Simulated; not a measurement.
**How settings change the result for AlP(100) slab, H on both faces (108 atoms)**

One fixed geometry of AlP(100) slab, H on both faces (108 atoms) is solved on a ladder of settings. A setting counts as converged where the r.m.s. difference of forces stays under 1 % of the r.m.s. force.

Main program and level: unnamed code; Kohn-Sham DFT, PBE, PAW (set soft_2), plane waves.

### 1. Set-up

The cell holds 108 atoms: 36 Al, 36 P and 36 H. Cell: a = 11.589 Å, b = 11.589 Å, c = 21.292 Å, α = 90.0°, β = 90.0°, γ = 90.0°. It derives from AlP (zinc-blende). Zinc-blende AlP (a = 5.463 Å), (100) slab of 8 atomic planes, 3 x 3 surface cells, H on the broken bonds of both faces, 10 Å of vacuum; displaced by a Gaussian of 0.02 Å. Regions: slab, 72 atoms (36 Al and 36 P); hydrogen, 36 atoms (36 H). Vacuum lies along c.

Limits known from the start: Caps of real hydrogen don't mimic the fractional bonds of a polar compound, so surface states and strained caps may belong to the model. Beside vacuum, support functions can miss their usual error bounds without a warning. Only the Γ point is sampled in the main run, in a cell whose shortest periodic width is 12 Å.

### 2. Plane-wave single point

This run is the reference for what follows, at a cutoff of 420 eV.

Input file input.yaml:

```yaml
crystal:
  lattice:
    - [11.58877, 0.0, 0.0]
    - [0.0, 11.58877, 0.0]
    - [0.0, 0.0, 21.2923]
  atoms:
    - { symbol: Al, position: [0.26542, 0.16781, 0.33636] }
    - { symbol: P, position: [0.26796, 0.33433, 0.27551] }
    - { symbol: Al, position: [0.10083, 0.33669, 0.46585] }
    - { symbol: P, position: [0.10318, 0.16805, 0.40172] }
    - { symbol: Al, position: [0.26675, 0.16846, 0.59278] }
    - { symbol: P, position: [0.26358, 0.33514, 0.53014] }
    - { symbol: Al, position: [0.10008, 0.33338, 0.72302] }
    - { symbol: P, position: [0.09837, 0.16726, 0.65772] }
    - { symbol: Al, position: [0.26592, 0.49995, 0.33628] }
    - { symbol: P, position: [0.26851, 0.67006, 0.2734] }
    - { symbol: Al, position: [0.10175, 0.6673, 0.46751] }
    - { symbol: P, position: [0.10453, 0.50431, 0.40191] }
    - { symbol: Al, position: [0.26701, 0.5019, 0.59383] }
    - { symbol: P, position: [0.26378, 0.66698, 0.52893] }
    - { symbol: Al, position: [0.10155, 0.66681, 0.72064] }
    - { symbol: P, position: [0.10161, 0.50262, 0.6591] }
    - { symbol: Al, position: [0.26747, 0.83225, 0.33723] }
    - { symbol: P, position: [0.26664, 0.99845, 0.27166] }
    - { symbol: Al, position: [0.10172, 0.99887, 0.46658] }
    - { symbol: P, position: [0.10191, 0.83579, 0.40148] }
    - { symbol: Al, position: [0.26679, 0.8337, 0.59411] }
    - { symbol: P, position: [0.26701, 0.00125, 0.53108] }
    - { symbol: Al, position: [0.10104, 0.00022, 0.72389] }
    - { symbol: P, position: [0.09711, 0.8361, 0.65698] }
    - { symbol: Al, position: [0.60069, 0.16842, 0.33653] }
    - { symbol: P, position: [0.60287, 0.33256, 0.27361] }
    - { symbol: Al, position: [0.43364, 0.33537, 0.46539] }
    - { symbol: P, position: [0.43356, 0.16357, 0.40232] }
    - { symbol: Al, position: [0.59842, 0.16672, 0.59355] }
    - { symbol: P, position: [0.59671, 0.33581, 0.5298] }
    - { symbol: Al, position: [0.43331, 0.33072, 0.72196] }
    - { symbol: P, position: [0.43224, 0.16662, 0.65751] }
    - { symbol: Al, position: [0.59839, 0.50252, 0.33711] }
    - { symbol: P, position: [0.59418, 0.66201, 0.27383] }
    - { symbol: Al, position: [0.4341, 0.66881, 0.46578] }
    - { symbol: P, position: [0.43168, 0.50008, 0.40092] }
    - { symbol: Al, position: [0.59977, 0.4991, 0.59542] }
    - { symbol: P, position: [0.60081, 0.66633, 0.53033] }
    - { symbol: Al, position: [0.43372, 0.66575, 0.7237] }
    - { symbol: P, position: [0.43607, 0.50218, 0.65729] }
    - { symbol: Al, position: [0.60106, 0.83477, 0.33714] }
    - { symbol: P, position: [0.59777, 0.99599, 0.27403] }
    - { symbol: Al, position: [0.43398, 0.00015, 0.46536] }
    - { symbol: P, position: [0.43347, 0.82926, 0.4005] }
    - { symbol: Al, position: [0.59934, 0.83175, 0.59477] }
    - { symbol: P, position: [0.59932, 0.00153, 0.5308] }
    - { symbol: Al, position: [0.43691, 0.99821, 0.72281] }
    - { symbol: P, position: [0.4315, 0.83528, 0.65866] }
    - { symbol: Al, position: [0.93549, 0.16699, 0.33846] }
    - { symbol: P, position: [0.9354, 0.33387, 0.27417] }
    - { symbol: Al, position: [0.7658, 0.33043, 0.46562] }
    - { symbol: P, position: [0.76874, 0.16655, 0.40163] }
    - { symbol: Al, position: [0.93153, 0.16763, 0.59483] }
    - { symbol: P, position: [0.933, 0.3344, 0.53197] }
    - { symbol: Al, position: [0.76567, 0.33271, 0.72093] }
    - { symbol: P, position: [0.7648, 0.16514, 0.65821] }
    - { symbol: Al, position: [0.93481, 0.50247, 0.33684] }
    - { symbol: P, position: [0.93252, 0.66544, 0.27311] }
    - { symbol: Al, position: [0.76702, 0.66613, 0.46539] }
    - { symbol: P, position: [0.76481, 0.49882, 0.40238] }
    - { symbol: Al, position: [0.93125, 0.50404, 0.59495] }
    - { symbol: P, position: [0.93387, 0.66812, 0.53127] }
    - { symbol: Al, position: [0.76789, 0.66586, 0.72153] }
    - { symbol: P, position: [0.76882, 0.49815, 0.65634] }
    - { symbol: Al, position: [0.93391, 0.83355, 0.33934] }
    - { symbol: P, position: [0.93141, 0.00091, 0.27168] }
    - { symbol: Al, position: [0.76945, 0.99843, 0.46568] }
    - { symbol: P, position: [0.76582, 0.83124, 0.40152] }
    - { symbol: Al, position: [0.93341, 0.83353, 0.59221] }
    - { symbol: P, position: [0.93344, 0.00029, 0.52938] }
    - { symbol: Al, position: [0.76854, 0.99874, 0.72258] }
    - { symbol: P, position: [0.76738, 0.83391, 0.65844] }
    - { symbol: H, position: [0.36522, 0.33438, 0.23536] }
    - { symbol: H, position: [0.16571, 0.33195, 0.23563] }
    - { symbol: H, position: [0.98874, 0.33396, 0.76444] }
    - { symbol: H, position: [0.21126, 0.33495, 0.76519] }
    - { symbol: H, position: [0.16687, 0.6667, 0.23408] }
    - { symbol: H, position: [0.36596, 0.66717, 0.23532] }
    [... 24 atom lines left out ...]
    - { symbol: H, position: [0.65652, 0.66582, 0.76398] }
    - { symbol: H, position: [0.88022, 0.66092, 0.76469] }
    - { symbol: H, position: [0.83648, 0.00028, 0.23455] }
    - { symbol: H, position: [0.03537, 0.0004, 0.23559] }
    - { symbol: H, position: [0.87609, 0.00132, 0.76465] }
    - { symbol: H, position: [0.65542, 0.00024, 0.76358] }
kpoints:
  mp_grid: { grid: [1, 1, 1] }
hamiltonian:
  xc: pbe
scf:
  occupations: { method: gaussian, width: 0.05 }
output:
  forces: true
  populations: true
  dos:
    method: { smearing: { sigma: 0.08 } }
    de: 0.1
    projected:
      site_lists:
        Al: [Al]
        H: [H]
        P: [P]
        slab: [0, 1, 2, 3, 4, 5, 6, 7, 8, 9, 10, 11, 12, 13, 14, 15, 16, 17, 18, 19, 20, 21, 22, 23, 24, 25, 26, 27, 28, 29, 30, 31, 32, 33, 34, 35, 36, 37, 38, 39, 40, 41, 42, 43, 44, 45, 46, 47, 48, 49, 50, 51, 52, 53, 54, 55, 56, 57, 58, 59, 60, 61, 62, 63, 64, 65, 66, 67, 68, 69, 70, 71]
        hydrogen: [72, 73, 74, 75, 76, 77, 78, 79, 80, 81, 82, 83, 84, 85, 86, 87, 88, 89, 90, 91, 92, 93, 94, 95, 96, 97, 98, 99, 100, 101, 102, 103, 104, 105, 106, 107]
  eigenvalues: true
  write_density: true
  write_potential: true
  volumetric_format: npy
  elf: true
```

Run with:

```bash
> dft run input.yaml --threads 4 --pin off --max-ram 8192MiB --backend cpu --events-out ev --progress --plain --runs-dir out
```

Numbers of over 12 decimals in the logs are rounded to 6 here.

What it wrote:

```text
Engine: dft, x86_64-unknown-linux-gnu
Pseudopotentials: kind: paw
Pseudopotential: Al, paw, valence charge 3, recommended cutoff 420 eV (normal), Al.paw
Pseudopotential: P, paw, valence charge 5, recommended cutoff 420 eV (normal), P.paw
Pseudopotential: H, paw, valence charge 1, recommended cutoff 420 eV (normal), H.paw
Functional definition: PBE
  parameter kappa = 0.804
  parameter beta = 0.066725
  exchange = pbe_x(kappa = kappa, mu = beta*pi^2/3)
  correlation = pbe_c(beta = beta)
Crystal: 108 atoms, lattice volume = 2859.547 Å³
Basis set: ecut = 420 eV, 55887 PW (Γ), exchange–correlation on 160×160×288 points (8 copies of the dense FFT grid, shifted against one another)
Bands: 270, of which v1, the nominal top of the filled ones, is band 162 counted from 1 (161 counted from 0)
Symmetry: 1 space group operations
Space group: P1 (ITA 1), of the structure as read, at distance tolerance 1.4e-4 Å
k-points: 1
Non-local potential: Al, projectors of the file, l = 0: 2, l = 1: 2, l = 2: 1
Non-local potential: P, projectors of the file, l = 0: 2, l = 1: 2, l = 2: 2
Non-local potential: H, projectors of the file, l = 0: 2, l = 1: 1
PAW form: soft (Blöchl's): semilocal exchange-correlation on the pseudo side does not see the compensation charge
PAW one-centre angular grid: Al, 110 points (default); XC on 64 Gauss nodes
PAW one-centre angular grid: P, 110 points (default); XC on 64 Gauss nodes
PAW one-centre angular grid: H, 110 points (default); XC on 64 Gauss nodes
Initial density: superposition of atomic densities (neutral atoms: chi_scale 0, normalization atom), corrected by the library's trained network
Initial wavefunctions: pseudopotential atomic-orbital guess
Functional: x = pbe(κ = 0.804, μ = 0.219515), c = pbe(β = 0.066725)
SCF iter   1: F=—  HF=-47141.491373 eV  |F-HF|=—  |Δ(HF+E_count)|=         —  Δρ=8.52e-3  dr2=4.21e1  ethr=1.77e-3  ⟨swp⟩=8.0  Hψ=1552  notcnv=0  defer=63
preconditioner: auto → Resta (q_TF=auto, 1.898 Å⁻¹)  ε∞=3.0  [insulator: Δε(μ)=0.267 eV  Ē_g=8.895 eV  σ=0.050 eV  W_gap=1.00  n_scr=320 (ndim 8)  ℏωp=12.5 eV  f_vac=0.360  D(μ)=0.04/eV (n_scr^D=0)  ε∞_Penn≈3.0  vacuum switching on, ρ_ref=5.7e-3 e/Å³]
SCF iter   2: F=—  HF=-47156.225820 eV  |F-HF|=—  |Δ(HF+E_count)|=    1.47e1  Δρ=3.19e-2  dr2=7.24e2  ethr=1.77e-3  ⟨swp⟩=2.0  Hψ=373  notcnv=0  defer=101  recentre
preconditioner: auto → LDOS  [insulator: Δε(μ)=0.052 eV  Ē_g=8.741 eV  σ=0.050 eV  W_gap=0.53  n_scr=320 (ndim 8)  ℏωp=12.5 eV  f_vac=0.362  D(μ)=59.88/eV (n_scr^D=368)  ε∞_Penn≈3.0  β→1.0]
SCF iter   3: F=—  HF=-47140.058528 eV  |F-HF|=—  |Δ(HF+E_count)|=    1.62e1  Δρ=5.42e-3  dr2=8.83e0  ethr=1.77e-3  ⟨swp⟩=2.0  Hψ=374  notcnv=0  defer=66
SCF iter   4: F=—  HF=-47139.557048 eV  |F-HF|=—  |Δ(HF+E_count)|=   5.01e-1  Δρ=4.51e-3  dr2=6.35e0  ethr=1.77e-3  ⟨swp⟩=1.0  Hψ=311  notcnv=0  defer=82
SCF iter   5: F=—  HF=-47139.370402 eV  |F-HF|=—  |Δ(HF+E_count)|=   1.87e-1  Δρ=2.07e-3  dr2=5.61e-1  ethr=1.77e-3  ⟨swp⟩=2.0  Hψ=173  notcnv=0  defer=82
SCF iter   6: F=—  HF=-47139.373129 eV  |F-HF|=—  |Δ(HF+E_count)|=   2.73e-3  Δρ=2.72e-3  dr2=1.68e0  ethr=1.73e-4  ⟨swp⟩=1.0  Hψ=172  notcnv=0  defer=98
SCF iter   7: F=—  HF=-47139.645408 eV  |F-HF|=—  |Δ(HF+E_count)|=   2.72e-1  Δρ=3.34e-3  dr2=4.89e0  ethr=1.73e-4  ⟨swp⟩=2.0  Hψ=232  notcnv=0  defer=98  recentre
SCF iter   8: F=—  HF=-47139.365842 eV  |F-HF|=—  |Δ(HF+E_count)|=   2.80e-1  Δρ=1.61e-3  dr2=1.46e0  ethr=1.73e-4  ⟨swp⟩=2.0  Hψ=313  notcnv=0  defer=96
SCF iter   9: F=—  HF=-47139.359291 eV  |F-HF|=—  |Δ(HF+E_count)|=   6.55e-3  Δρ=1.89e-3  dr2=1.11e0  ethr=1.73e-4  ⟨swp⟩=1.0  Hψ=174  notcnv=0  defer=96
SCF iter  10: F=—  HF=-47139.353078 eV  |F-HF|=—  |Δ(HF+E_count)|=   6.21e-3  Δρ=6.69e-4  dr2=2.77e-1  ethr=1.73e-4  ⟨swp⟩=1.0  Hψ=174  notcnv=0  defer=96
[...]
SCF iter  21: F=—  HF=-47139.350009 eV  |F-HF|=—  |Δ(HF+E_count)|=   8.94e-7  Δρ=1.72e-5  dr2=1.58e-5  ethr=7.44e-9  ⟨swp⟩=1.0  Hψ=270  notcnv=0  defer=96
SCF iter  22: F=—  HF=-47139.350008 eV  |F-HF|=—  |Δ(HF+E_count)|=   7.44e-7  Δρ=1.31e-5  dr2=9.27e-6  ethr=4.88e-9  ⟨swp⟩=3.0  Hψ=306  notcnv=0  defer=96
SCF iter  23: F=—  HF=-47139.350007 eV  |F-HF|=—  |Δ(HF+E_count)|=   1.25e-6  Δρ=1.10e-5  dr2=5.88e-6  ethr=2.86e-9  ⟨swp⟩=1.0  Hψ=174  notcnv=0  defer=96
SCF iter  24: F=—  HF=-47139.350007 eV  |F-HF|=—  |Δ(HF+E_count)|=   7.22e-8  Δρ=8.85e-6  dr2=3.67e-6  ethr=1.82e-9  ⟨swp⟩=2.0  Hψ=180  notcnv=0  defer=96
SCF iter  25: F=—  HF=-47139.350007 eV  |F-HF|=—  |Δ(HF+E_count)|=   4.54e-8  Δρ=7.54e-6  dr2=2.50e-6  ethr=1.13e-9  ⟨swp⟩=2.0  Hψ=175  notcnv=0  defer=96
SCF iter  26: F=—  HF=-47139.350007 eV  |F-HF|=—  |Δ(HF+E_count)|=   7.61e-8  Δρ=6.29e-6  dr2=1.44e-6  ethr=7.71e-10  ⟨swp⟩=3.0  Hψ=301  notcnv=0  defer=96
SCF iter  27: F=—  HF=-47139.350007 eV  |F-HF|=—  |Δ(HF+E_count)|=   4.10e-7  Δρ=5.11e-6  dr2=8.95e-7  ethr=4.46e-10  ⟨swp⟩=2.0  Hψ=226  notcnv=0  defer=96
SCF iter  28: F=—  HF=-47139.350007 eV  |F-HF|=—  |Δ(HF+E_count)|=   4.89e-7  Δρ=4.16e-6  dr2=5.45e-7  ethr=2.76e-10  ⟨swp⟩=3.0  Hψ=296  notcnv=0  defer=96
SCF iter  29: F=—  HF=-47139.350008 eV  |F-HF|=—  |Δ(HF+E_count)|=   8.52e-7  Δρ=1.94e-6  dr2=2.09e-7  ethr=1.68e-10  ⟨swp⟩=2.0  Hψ=291  notcnv=0  defer=96
SCF iter  30: F=-47139.350008 eV  HF=-47139.350008 eV  |F-HF|=6.29e-9  |Δ(HF+E_count)|=   2.96e-8  Δρ=1.28e-6  dr2=7.17e-8  ethr=3.09e-11  ⟨swp⟩=24.0  Hψ=3226  notcnv=0
SCF 1 converged in 30 iterations: F = -47139.350008 eV  dr2 = 7.17e-8
  greatest PAW one-centre occupation: 0.781 electrons in one spin orbital (limit 2), on the P atom at site 57 (counted from 0), in its partial waves of l = 0
WARN: The output density's exchange-correlation potential varies sharply where the density is thin. Do not read a vacuum level from v_tot or v_xc, or from such a field of the output density. On a cell that repeats whose density bears no net charge and no dipole along the vacuum's axis use v_es (v_loc + v_h of the components); [...]
SCF converged after 30 iterations
Free energy (F): -47139.350008 eV
Harris-Foulkes:  -47139.350008 eV  (|F-HF|=6.29e-9)
Internal energy: -47139.218558 eV  (E = F + TS)
E sigma→0 (E₀):  -47139.284283 eV
Entropy (-TS):   -0.131450 eV (-1.217 meV/atom)
Fermi energy:    2.399829 eV
--- Per-component energies (eV) ---
  E_band       = -1347.248079
  E_kinetic    = 3892.621666
  E_local      = -49277.587063  (includes V_loc(G=0)·N_el)
  E_nonlocal   = 1669.613503
  E_hartree    = 23229.162496
  E_xc         = -3976.293016
  E_vxc        = -3654.550340  (∫ρ·V_xc dr)
  E_paw        = -37351.364223  (= ΣΔE_a)
  E_vpaw       = -435.647158  (= ΣTr[D̂ρ^β])
  E_aug_tail   = -0.043765  (compensation charges beyond the density's cutoff)
  E_ewald      = 14674.671844
  E_smearing   = -0.131450  (= −TS)
  E_closure    = -0.000000  (closes the sum)
  Σ components = -47139.350008   (vs F -47139.350008, Δ=0.00e0)
--- Forces (eV/Å), atoms counted from 1 ---
  atom   1  Al     0.38424099    -0.37024626     0.63248861
  atom   2  P     -0.64794997    -0.10709219     0.20145060
  atom   3  Al    -0.37953736    -0.10053488     0.30906257
  atom   4  P     -0.21763874    -0.09652876    -0.41959991
  atom   5  Al    -0.24374391     0.02421173     0.58155537
  atom   6  P      0.48144730     0.04601962    -0.54185339
  atom   7  Al     0.09310211     0.04796594    -0.88996628
  atom   8  P      0.26053743    -0.04749882    -0.20955700
  atom   9  Al     0.28545599     0.40347212     0.58313449
  atom  10  P     -0.62357834    -0.43341363     0.83514988
  atom  11  Al    -0.48218963     0.24388825    -0.04594741
  atom  12  P     -0.61332605    -0.19068489    -0.73779458
  atom  13  Al     0.04837910    -0.06021199     0.37735782
  atom  14  P      0.72884848     0.18144590    -0.09155481
[...]
atom 107  H      0.44458290    -0.00495094     0.67281715
  atom 108  H     -0.03664613    -0.01624088     0.39811432
  max |Σ_I F_I| component: 3.37e-4 eV/Å
--- Band table (eV) ---
  k-point 0: bands = ["-12.4577", "-12.1284", "-12.0874", "-11.9070", [... 254 levels ...], "6.3360", "6.3476", "6.3885", "6.4164", "6.4319", "6.4615", "6.5002", "6.5135", "6.5287", "6.5384", "6.5447", "6.5587"]
--- Löwdin populations: 108 sites ---
  site symbol       q [e]
     0     Al      2.6695
     1      P      4.9263
     2     Al      2.6019
[...]
107      H      1.1236
  spilling = 0.010932 (of n_electrons = 324.000000)
```

The job ended after 23 s (4 threads of Intel Xeon 6975P-C (Granite Rapids), shared host; peak memory 2.7 GiB; 86 s of CPU time).

The column dr2 measures how far the density is from self-consistency, as an energy; F and HF (Harris–Foulkes) agree once it is small.

The program notes that the exchange-correlation potential is rough where the density is thin.

Read from the output:

| Item | Value |
| --- | --- |
| free energy | -47139.3500 eV |
| free energy per atom | -436.4755 eV/atom |
| SCF cycles | 30 |
| r.m.s. force component | 0.4463 eV/Å |
| longest force | 2.322 eV/Å |
| Fermi energy | 2.4 eV |
| levels partly filled by over 2 per cent | 7 |
| spilling of the projection | 0.01093 |

The r.m.s. force component of 0.45 eV/Å sets the scale for the differences below.

### 3. Cutoff 300 eV

The basis is cut, and this run measures the price in accuracy. It goes from 420 to 300 eV.

input.yaml, as its differences from that of step 2:

```diff
@@ -27,5 +27,3 @@
   eigenvalues: true
-  write_density: true
-  write_potential: true
-  volumetric_format: npy
-  elf: true
+basis:
+  ecutwfc: "300 eV"
```

What it wrote:

```text
Warning: basis.ecutwfc = 300 eV is below the records' recommended 420 eV, and the density's cutoff is lower with it unless basis.ecutrho_ratio is high enough to keep the records' density cutoff: compare with a run at a higher cutoff
[...]
Crystal: 108 atoms, lattice volume = 2859.547 Å³
Basis set: ecut = 300 eV, 33777 PW (Γ), exchange–correlation on 144×144×250 points (8 copies of the dense FFT grid, shifted against one another)
Bands: 270, of which v1, the nominal top of the filled ones, is band 162 counted from 1 (161 counted from 0)
Symmetry: 1 space group operations
[...]
k-points: 1
[...]
SCF iter   1: F=—  HF=-47138.034491 eV  |F-HF|=—  |Δ(HF+E_count)|=         —  Δρ=8.41e-3  dr2=4.19e1  ethr=1.77e-3  ⟨swp⟩=8.0  Hψ=1552  notcnv=0  defer=60
[...]
SCF iter  29: F=-47135.976114 eV  HF=-47135.976114 eV  |F-HF|=8.59e-10  |Δ(HF+E_count)|=   1.61e-8  Δρ=1.18e-6  dr2=6.84e-8  ethr=3.09e-11  ⟨swp⟩=5.0  Hψ=762  notcnv=0
SCF 1 converged in 29 iterations: F = -47135.976114 eV  dr2 = 6.84e-8
[...]
SCF converged after 29 iterations
Free energy (F): -47135.976114 eV
[...]
Internal energy: -47135.843120 eV  (E = F + TS)
E sigma→0 (E₀):  -47135.909617 eV
Entropy (-TS):   -0.132994 eV (-1.231 meV/atom)
Fermi energy:    2.407893 eV
[...]
--- Forces (eV/Å), atoms counted from 1 ---
  atom   1  Al     0.37986107    -0.36561385     0.63763890
  atom   2  P     -0.65444127    -0.10550256     0.24039707
  atom   3  Al    -0.37647295    -0.09895591     0.31184369
  atom   4  P     -0.21564059    -0.09634311    -0.42425368
  atom   5  Al    -0.24223654     0.02433139     0.58069370
  atom   6  P      0.47712754     0.04537304    -0.54185830
  atom   7  Al     0.09462974     0.04584604    -0.92934894
  atom   8  P      0.25845992    -0.04613509    -0.21413762
  atom   9  Al     0.28367530     0.39966110     0.58816770
  atom  10  P     -0.62915786    -0.42707170     0.87242853
  atom  11  Al    -0.47797556     0.24024479    -0.04057545
  atom  12  P     -0.61066733    -0.18885668    -0.73882476
  atom  13  Al     0.04734800    -0.05962221     0.37784136
  atom  14  P      0.72413454     0.18064981    -0.09395393
[...]
atom 107  H      0.49363279    -0.00327172     0.70468554
  atom 108  H     -0.07558145    -0.01608072     0.42408929
  max |Σ_I F_I| component: 3.08e-4 eV/Å
--- Band table (eV) ---
[...]
--- Löwdin populations: 108 sites ---
  site symbol       q [e]
     0     Al      2.6672
     1      P      4.9289
     2     Al      2.5998
[...]
107      H      1.1235
  spilling = 0.010913 (of n_electrons = 324.000000)
```

Elapsed: 15 s, on 4 threads; peak memory 1.8 GiB; 56 s of CPU time.

The program notes that the cutoff lies under the one recommended for these potentials.

Forces differ from the reference by 18 meV/Å r.m.s., 4.0 % of their size, over a tolerance of 1 %; the energy by +31 meV/atom. The setting is coarser than the default on purpose.

[end of part 1 of 4]

[Logs are printed without paths, hosts, clocks, repeated set-up lines and the standing remarks that a program may print on its own settings, such as how far it seeks lower states.]

[Hosts, paths, dates, database ids (printed as entryN), source tags and the programs' standing remarks are cut or masked in the printed files.]
